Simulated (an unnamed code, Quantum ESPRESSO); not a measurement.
# Al(100), 3 layers, 2×2 cell, Au on a top site: simulated STM images, part 2 of 4

Aim: filled- and empty-state images of Al(100), 3 layers, 2×2 cell, Au on a top site in the Tersoff-Hamann picture.

Quantum ESPRESSO 7.5; plane-wave DFT, PBE, GBRV ultrasoft pseudopotentials; geometry and cross-check by the unnamed code with PAW datasets.

So far. Step 2 (Relaxation with the unnamed code): The relaxation lowers the energy by 34 meV an atom. Held were the atoms numbered 1, 2, 3 and 4; the forces quoted are those on the free ones.

### 3. Ground state

The faces differ, yet the run goes without a dipole correction: the window maps sit close to the surface, but its vacuum levels are no clean work functions.

Level of this step: plane-wave DFT, PBE, GBRV ultrasoft pseudopotentials (Quantum ESPRESSO 7.5).

Contents of scf.in:

```
&control
  prefix = 'scf'
  outdir = './out'
  pseudo_dir = './pseudo'
  calculation = 'scf'
  tprnfor = .true.
/
&system
  ibrav = 0
  nat = 13
  ntyp = 2
  ecutwfc = 40
  ecutrho = 200
  occupations = 'smearing'
  smearing = 'gaussian'
  degauss = 0.01
/
&electrons
  conv_thr = 1e-07
  mixing_beta = 0.4
  electron_maxstep = 120
  mixing_mode = 'local-TF'
/
ATOMIC_SPECIES
  Al  26.9815  al_pbe_v1.uspp.F.UPF
  Au  196.9666  au_pbe_v1.uspp.F.UPF
CELL_PARAMETERS angstrom
  5.72756492760000 0.00000000000000 0.00000000000000
  0.00000000000000 5.72756492760000 0.00000000000000
  0.00000000000000 0.00000000000000 21.05000000000000
ATOMIC_POSITIONS crystal
  Al  0.000000000000 0.000000000000 0.356294536800
  Al  0.000000000000 0.500000000000 0.356294536800
  Al  0.500000000000 0.000000000000 0.356294536800
  Al  0.500000000000 0.500000000000 0.356294536800
  Al  0.255123683650 0.255123683650 0.447894170317
  Al  0.255123683650 0.744876316350 0.447894170317
  Al  0.744876316350 0.255123683650 0.447894170317
  Al  0.744876316350 0.744876316350 0.447894170317
  Al  0.000000000000 0.000000000000 0.526035620026
  Al  0.000000000000 0.500000000000 0.542965145037
  Al  0.500000000000 0.000000000000 0.542965145037
  Al  0.500000000000 0.500000000000 0.544416627286
  Au  0.000000000000 0.000000000000 0.637402213895
K_POINTS automatic
  4 4 1 0 0 0
```

The run is started by

```sh
OMP_NUM_THREADS=1 mpirun -n 4 pw.x -nk 1 -in scf.in > scf.out
```

The program printed:

```text
Program PWSCF v.7.5 starts
[citation notice left out]

     Parallel version (MPI & OpenMP), running on       4 processor cores
     Number of MPI processes:                 4
     Threads/MPI process:                     1

     MPI processes distributed on     1 nodes
[...]
Current dimensions of program PWSCF are:
     Max number of different atomic species (ntypx) = 10
     Max number of k-points (npk) =  40000
     Max angular momentum in pseudopotentials (lmaxx) =  4
     Message from routine setup:
     using ibrav=0 with symmetry is DISCOURAGED, use correct ibrav instead

     R & G space division:  proc/nbgrp/npool/nimage =       4
     Subspace diagonalization in iterative solution of the eigenvalue problem:
     a serial algorithm will be used

     Parallelization info
     --------------------
     sticks:   dense  smooth     PW     G-vecs:    dense   smooth      PW
     Min         469     370    105                55661    39798    6007
     Max         470     371    106                55663    39817    6022
     Sum        1877    1481    421               222647   159217   24049

     Using Slab Decomposition

     bravais-lattice index     =            0
     lattice parameter (alat)  =      10.8235  a.u.
     unit-cell volume          =    4660.0303 (a.u.)^3
     number of atoms/cell      =           13
     number of atomic types    =            2
     number of electrons       =        47.00
     number of Kohn-Sham states=           29
     kinetic-energy cutoff     =      40.0000  Ry
     charge density cutoff     =     200.0000  Ry
     scf convergence threshold =      1.0E-07
     mixing beta               =       0.4000
     number of iterations used =            8  local-TF  mixing
     Exchange-correlation= SLA  PW   PBE  PBE
                           (   1   4   3   4   0   0   0)

     celldm(1)=  10.823529  celldm(2)=   0.000000  celldm(3)=   0.000000
     celldm(4)=   0.000000  celldm(5)=   0.000000  celldm(6)=   0.000000

     crystal axes: (cart. coord. in units of alat)
               a(1) = (   1.000000   0.000000   0.000000 )
               a(2) = (   0.000000   1.000000   0.000000 )
               a(3) = (   0.000000   0.000000   3.675209 )

     reciprocal axes: (cart. coord. in units 2 pi/alat)
               b(1) = (  1.000000  0.000000  0.000000 )
               b(2) = (  0.000000  1.000000  0.000000 )
               b(3) = (  0.000000  0.000000  0.272093 )

     PseudoPot. # 1 for Al read from file:
     ./pseudo/al_pbe_v1.uspp.F.UPF
     Pseudo is Ultrasoft + core correction, Zval =  3.0
     Generated by new atomic code, or converted to UPF format
     Using radial grid of  893 points,  3 beta functions with:
                l(1) =   0
                l(2) =   1
                l(3) =   2
     Q(r) pseudized with  8 coefficients,  rinner =    0.900   0.900   0.900
                                                       0.900   0.900

     PseudoPot. # 2 for Au read from file:
     ./pseudo/au_pbe_v1.uspp.F.UPF
     Pseudo is Ultrasoft + core correction, Zval = 11.0
     Generated by new atomic code, or converted to UPF format
     Using radial grid of  985 points,  7 beta functions with:
                l(1) =   0
                l(2) =   0
                l(3) =   1
                l(4) =   1
                l(5) =   2
                l(6) =   2
                l(7) =   3
     Q(r) pseudized with  6 coefficients,  rinner =    1.900   1.900   1.900
                                                       1.900   1.900   1.900
                                                       1.900

     atomic species   valence    mass     pseudopotential
     Al                3.00    26.98150     Al( 1.00)
     Au               11.00   196.96660     Au( 1.00)

      8 Sym. Ops. (no inversion) found

   Cartesian axes

     site n.     atom                  positions (alat units)
         1        Al     tau(   1) = (   0.0000000   0.0000000   1.3094570  )
         2        Al     tau(   2) = (   0.0000000   0.5000000   1.3094570  )
         3        Al     tau(   3) = (   0.5000000   0.0000000   1.3094570  )
         4        Al     tau(   4) = (   0.5000000   0.5000000   1.3094570  )
         5        Al     tau(   5) = (   0.2551237   0.2551237   1.6461048  )
         6        Al     tau(   6) = (   0.2551237   0.7448763   1.6461048  )
         7        Al     tau(   7) = (   0.7448763   0.2551237   1.6461048  )
         8        Al     tau(   8) = (   0.7448763   0.7448763   1.6461048  )
         9        Al     tau(   9) = (   0.0000000   0.0000000   1.9332910  )
        10        Al     tau(  10) = (   0.0000000   0.5000000   1.9955106  )
        11        Al     tau(  11) = (   0.5000000   0.0000000   1.9955106  )
        12        Al     tau(  12) = (   0.5000000   0.5000000   2.0008451  )
        13        Au     tau(  13) = (   0.0000000   0.0000000   2.3425866  )

     number of k points=     6  Gaussian smearing, width (Ry)=  0.0100
                       cart. coord. in units 2pi/alat
        k(    1) = (   0.0000000   0.0000000   0.0000000), wk =   0.1250000
        k(    2) = (   0.0000000   0.2500000   0.0000000), wk =   0.5000000
        k(    3) = (   0.0000000  -0.5000000   0.0000000), wk =   0.2500000
        k(    4) = (   0.2500000   0.2500000   0.0000000), wk =   0.5000000
        k(    5) = (   0.2500000  -0.5000000   0.0000000), wk =   0.5000000
        k(    6) = (  -0.5000000  -0.5000000   0.0000000), wk =   0.1250000

     Dense  grid:   222647 G-vectors     FFT dimensions: (  50,  50, 180)

     Smooth grid:   159217 G-vectors     FFT dimensions: (  45,  45, 162)

     Check: negative core charge=   -0.000003

     Initial potential from superposition of free atoms

     starting charge      46.9703, renormalised to      47.0000

     negative rho (up, down):  4.961E-04 0.000E+00
     Starting wfcs are   57 randomized atomic wfcs

     Self-consistent Calculation

     iteration #  1     ecut=    40.00 Ry     beta= 0.40
     Davidson diagonalization with overlap
     ethr =  1.00E-02,  avg # of iterations =  3.0

     negative rho (up, down):  2.712E-06 0.000E+00

     total energy              =    -195.24869971 Ry
     estimated scf accuracy    <       1.61662286 Ry

     iteration #  2     ecut=    40.00 Ry     beta= 0.40
[...]
negative rho (up, down):  2.023E-04 0.000E+00

[...]
total energy              =    -195.08274254 Ry
     estimated scf accuracy    <       0.87394091 Ry

     iteration #  3     ecut=    40.00 Ry     beta= 0.40
[...]
negative rho (up, down):  4.930E-04 0.000E+00

[...]
total energy              =    -195.14256764 Ry
     estimated scf accuracy    <       0.11001962 Ry

     iteration #  4     ecut=    40.00 Ry     beta= 0.40
[...]
negative rho (up, down):  6.036E-05 0.000E+00

[...]
total energy              =    -195.14848344 Ry
     estimated scf accuracy    <       0.03532515 Ry

     iteration #  5     ecut=    40.00 Ry     beta= 0.40
[...]
negative rho (up, down):  3.542E-05 0.000E+00

[...]
total energy              =    -195.14573182 Ry
     estimated scf accuracy    <       0.01781011 Ry

     iteration #  6     ecut=    40.00 Ry     beta= 0.40
[...]
negative rho (up, down):  5.096E-05 0.000E+00

[...]
total energy              =    -195.14509864 Ry
     estimated scf accuracy    <       0.00938187 Ry

     iteration #  7     ecut=    40.00 Ry     beta= 0.40
[...]
negative rho (up, down):  4.557E-06 0.000E+00

[...]
total energy              =    -195.14436970 Ry
     estimated scf accuracy    <       0.00612012 Ry

     iteration #  8     ecut=    40.00 Ry     beta= 0.40
[...]
negative rho (up, down):  9.894E-05 0.000E+00

[...]
total energy              =    -195.14339742 Ry
     estimated scf accuracy    <       0.00502305 Ry

     iteration #  9     ecut=    40.00 Ry     beta= 0.40
[...]
negative rho (up, down):  1.088E-02 0.000E+00

[...]
total energy              =    -195.14405121 Ry
     estimated scf accuracy    <       0.00150496 Ry

     iteration # 10     ecut=    40.00 Ry     beta= 0.40
[...]
negative rho (up, down):  4.675E-03 0.000E+00

[...]
total energy              =    -195.14407913 Ry
     estimated scf accuracy    <       0.00064291 Ry

     iteration # 11     ecut=    40.00 Ry     beta= 0.40
[...]
negative rho (up, down):  7.621E-04 0.000E+00

[...]
total energy              =    -195.14426193 Ry
     estimated scf accuracy    <       0.00017181 Ry

     iteration # 12     ecut=    40.00 Ry     beta= 0.40
[...]
negative rho (up, down):  5.996E-04 0.000E+00

[...]
total energy              =    -195.14429396 Ry
     estimated scf accuracy    <       0.00016261 Ry

     iteration # 13     ecut=    40.00 Ry     beta= 0.40
[...]
negative rho (up, down):  6.160E-04 0.000E+00

[...]
total energy              =    -195.14429999 Ry
     estimated scf accuracy    <       0.00002460 Ry

     iteration # 14     ecut=    40.00 Ry     beta= 0.40
[...]
negative rho (up, down):  5.223E-04 0.000E+00

[...]
total energy              =    -195.14430418 Ry
     estimated scf accuracy    <       0.00000321 Ry

     iteration # 15     ecut=    40.00 Ry     beta= 0.40
[...]
negative rho (up, down):  5.889E-04 0.000E+00

[...]
total energy              =    -195.14430511 Ry
     estimated scf accuracy    <       0.00000248 Ry

     iteration # 16     ecut=    40.00 Ry     beta= 0.40
[...]
negative rho (up, down):  5.890E-04 0.000E+00

[...]
total energy              =    -195.14430538 Ry
     estimated scf accuracy    <       0.00000018 Ry

     iteration # 17     ecut=    40.00 Ry     beta= 0.40
[...]
negative rho (up, down):  5.826E-04 0.000E+00

[...]
End of self-consistent calculation

          k = 0.0000 0.0000 0.0000 ( 19917 PWs)   bands (ev):

   -10.7114  -8.3841  -6.5354  -6.2577  -6.1886  -6.1886  -5.4289  -4.6700
    -4.3425  -4.3425  -4.1265  -3.6096  -3.5042  -3.5042  -3.4325  -3.3542
    -2.6306  -2.5610  -2.5610  -1.3925  -1.1606  -0.8690  -0.7736  -0.3280
    -0.3280   0.1088   0.1088   0.1187   1.1975

          k = 0.0000 0.2500 0.0000 ( 19898 PWs)   bands (ev):

   -10.4317  -8.2608  -8.0551  -6.1675  -5.9653  -5.9216  -5.1495  -4.4483
    -4.3029  -4.1623  -3.8752  -3.8179  -3.7441  -3.5866  -3.4523  -3.3382
    -3.2996  -2.6887  -2.0526  -1.4887  -1.4874  -1.4444  -0.7623  -0.0222
     0.3254   0.4802   0.7807   0.8289   1.4376

          k = 0.0000-0.5000 0.0000 ( 19870 PWs)   bands (ev):

    -9.6250  -9.5662  -7.3598  -7.2205  -5.4292  -5.2817  -5.1889  -5.0835
    -4.8902  -4.2285  -4.0656  -3.8980  -3.5415  -3.4850  -3.4696  -2.7746
    -2.7679  -2.7122  -2.5873  -1.7969  -1.0645  -0.8636  -0.8386   0.0382
     0.1349   0.9069   1.0250   1.1148   1.4117

          k = 0.2500 0.2500 0.0000 ( 19909 PWs)   bands (ev):

   -10.1525  -8.0651  -7.8647  -7.7651  -5.9659  -5.6541  -5.6133  -4.8793
    -4.2489  -4.0725  -3.9960  -3.6293  -3.5452  -3.4352  -3.3900  -3.1454
    -2.6439  -2.0809  -1.9453  -1.6882  -1.2226  -1.2084  -0.6153  -0.2475
     0.2235   0.2269   0.7031   1.1511   1.6307

          k = 0.2500-0.5000 0.0000 ( 19918 PWs)   bands (ev):

    -9.3496  -9.2880  -7.2487  -7.0953  -6.9821  -6.9289  -5.2439  -4.8227
    -4.5179  -4.0671  -3.8339  -3.6615  -3.4668  -3.4333  -3.2603  -2.7835
    -2.7505  -1.9099  -1.2966  -0.9897  -0.8115  -0.6129  -0.6082  -0.5150
    -0.4371   0.7200   1.4008   1.5852   1.6074

          k =-0.5000-0.5000 0.0000 ( 19944 PWs)   bands (ev):

    -8.6218  -8.4941  -8.4168  -8.4168  -6.4583  -6.1390  -6.1390  -6.1211
    -4.5340  -4.0096  -4.0096  -3.4991  -3.4745  -3.1540  -2.6203  -2.5006
    -2.5006  -1.0085  -0.5924  -0.5924  -0.4986  -0.3453   0.0926   0.0926
     0.1708   0.8843   0.9156   1.0089   1.0089

     the Fermi energy is    -0.3198 ev

!    total energy              =    -195.14430544 Ry
     estimated scf accuracy    <       0.00000005 Ry
     smearing contrib. (-TS)   =      -0.00308723 Ry
     internal energy E=F+TS    =    -195.14121820 Ry

     The total energy is F=E-TS. E is the sum of the following terms:
     one-electron contribution =    -629.33382406 Ry
     hartree contribution      =     329.65136373 Ry
     xc contribution           =    -113.05845831 Ry
     ewald contribution        =     217.59970044 Ry

     convergence has been achieved in  17 iterations

     negative rho (up, down):  5.826E-04 0.000E+00

     Forces acting on atoms (cartesian axes, Ry/au):

     atom    1 type  1   force =     0.00000000    0.00000000    0.00289809
     atom    2 type  1   force =     0.00000000    0.00000000    0.00047885
     atom    3 type  1   force =     0.00000000    0.00000000    0.00047885
     atom    4 type  1   force =     0.00000000    0.00000000   -0.00434323
     atom    5 type  1   force =     0.00011527    0.00011527    0.00010495
     atom    6 type  1   force =     0.00011527   -0.00011527    0.00010495
     atom    7 type  1   force =    -0.00011527    0.00011527    0.00010495
     atom    8 type  1   force =    -0.00011527   -0.00011527    0.00010495
     atom    9 type  1   force =     0.00000000    0.00000000   -0.00155379
     atom   10 type  1   force =     0.00000000    0.00000000    0.00027327
     atom   11 type  1   force =     0.00000000    0.00000000    0.00027327
     atom   12 type  1   force =     0.00000000    0.00000000    0.00013601
     atom   13 type  2   force =     0.00000000    0.00000000    0.00093890

     Total force =     0.005598     Total SCF correction =     0.000120

[...]
=------------------------------------------------------------------------------=
   JOB DONE.
=------------------------------------------------------------------------------=
```

This step gave:

```
free energy             : -2655.0735 eV
energy at zero smearing : -2655.0525 eV
Fermi energy            : -0.3198 eV
```

### 4. Electrostatic potential

The electrostatic potential (plot_num = 11) is written and averaged over planes.

Contents of pot.in:

```
&inputpp
  prefix = 'scf'
  outdir = './out'
  filplot = 'pot.dat'
  plot_num = 11
/
```

The run is started by

```sh
OMP_NUM_THREADS=1 mpirun -n 4 pp.x -in pot.in > pot.out
```

The program printed:

```text
[banner, memory and clock lines left out]
Program POST-PROC v.7.5 starts

          URL

     ./out/scf.save/

     IMPORTANT: XC functional enforced from input :
     Exchange-correlation= PBE
                           (   1   4   3   4   0   0   0)
     Any further DFT definition will be discarded
     Please, verify this is what you really want

     Check: negative core charge=   -0.000003

     negative rho (up, down):  5.826E-04 0.000E+00

     Calling punch_plot, plot_num =  11
     Writing data to file  pot.dat
     Message from routine chdens:
     namelist plot not found or invalid, exiting
```

Read from the output:

* slope of the potential above: 0.01455 eV/Å
* upper vacuum line continued to the top atoms, over the Fermi level: 4.153 eV
* slope of the potential below: 0.01424 eV/Å
* lower vacuum line continued to the bottom atoms, over the Fermi level: 4.371 eV

Electrostatic potential energy of an electron; zero at the Fermi level. Table of potential energy, planar mean by z:

| z (Å) | potential energy, planar mean (eV) |
| --- | --- |
| 0.0 | 4.26 |
| 0.5 | 4.27 |
| 1.0 | 4.28 |
| 1.5 | 4.29 |
| 2.0 | 4.29 |
| 2.5 | 4.30 |
| 3.0 | 4.31 |
| 3.5 | 4.31 |
| 4.0 | 4.31 |
| 4.5 | 4.30 |
| 5.0 | 4.24 |
| 5.5 | 4.00 |
| 6.0 | 3.18 |
| 6.5 | 0.605 |
| 7.0 | -6.07 |
| 7.5 | -11.6 |
| 8.0 | -6.47 |
| 8.5 | -2.53 |
| 9.0 | -7.64 |
| 9.5 | -11.6 |
| 10.0 | -5.70 |
| 10.5 | -3.09 |
| 11.0 | -8.39 |
| 11.5 | -10.5 |
| 12.0 | -3.91 |
| 12.5 | 0.902 |
| 13.0 | 2.26 |
| 13.5 | 2.95 |
| 14.0 | 2.82 |
| 14.5 | 3.55 |
| 15.0 | 4.03 |
| 15.5 | 4.15 |
| 16.0 | 4.18 |
| 16.5 | 4.19 |
| 17.0 | 4.20 |
| 17.5 | 4.21 |
| 18.0 | 4.22 |
| 18.5 | 4.23 |
| 19.0 | 4.23 |
| 19.5 | 4.24 |
| 20.0 | 4.25 |
| 20.5 | 4.26 |

The vacuum slopes by 15 meV/Å, alike on both sides: the field of the images of an uncorrected polar slab, so these levels are no clean work functions.

(Part 2 of 4 ends here.)

[Logs are printed without paths, hosts, clocks, repeated set-up lines and the standing remarks that a program may print on its own settings, such as how far it seeks lower states.]

[Hosts, paths, dates, database ids (printed as entryN), source tags and the programs' standing remarks are cut or masked in the printed files.]

[Maps of the electrostatic potential energy from the unnamed code leave out the sawtooth potential of an applied field or a dipole correction, so their vacuum need not be flat; planar profiles and work functions include it.]
